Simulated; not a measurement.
# Calculated records

### Is AlVGa in the AlB2 type a stable metal?

The structure is hexagonal, space group P-6m2 (No. 187). Conventional cell: a = 4.364 Å, b = 4.364 Å, c = 2.672 Å, α = 90.00°, β = 90.00°, γ = 120.00°. Nearest to V lie 2 V at 2.67 Å and 6 Ga at 2.85 Å and 6 Al at 2.85 Å. Nearest to Al lie 3 Ga at 2.52 Å and 2 Al at 2.67 Å and 6 V at 2.85 Å. Ga has 3 Al at 2.52 Å and 2 Ga at 2.67 Å and 6 V at 2.85 Å nearest. Farther neighbours are not listed.

```xyz
3
Lattice="4.3643 0.0000 0.0000 -2.1822 3.7796 0.0000 0.0000 0.0000 2.6724" Properties=species:S:1:pos:R:3 pbc="T T T"
V     0.0000    0.0000    0.0000
Al    0.0000    2.5198    1.3362
Ga    2.1822    1.2599    1.3362
```

```yaml
method: DFT PBE, scalar-relativistic, plane waves, PAW; PAW set soft_1
program: unnamed code
settings_of_one_run: cutoff 420 eV, 4×4×6 k-mesh, Methfessel-Paxton occupations, smearing width 0.2 eV, 2×2×2 q-mesh, PAW set soft 1
cost: 8 runs, 8.3 min in all on 4 threads of AMD EPYC 7B13 (Zen 3), shared host (the runs of this entry)
notes: The structure was built from a prototype and need not be the compound’s stable phase. This run has no spin polarisation, although V can carry a moment. The program’s warnings: vibrations at or below zero. The structure is a hand-built model. The structure was built by hand as an ordered model, and its stability against other phases was not tested.
phonon_run_of_the_rows_without_a_label_of_their_own: PBE, q 2×2×2, k 4×4×6
softest_mode_on_the_q_mesh: 64.1 cm⁻¹ at q = (0.5, 0.5, 0)
highest_frequency_solved_or_plainly_interpolated: 359 cm⁻¹
```

No coupling constant or resistivity was obtained: the scattering run stopped at an imaginary mode. The phonon runs are not spin-polarised.

[Logs are printed without paths, hosts, clocks, repeated set-up lines and the standing remarks that a program may print on its own settings, such as how far it seeks lower states.]

[Hosts, paths, dates, database ids (printed as entryN), source tags and the programs' standing remarks are cut or masked in the printed files.]
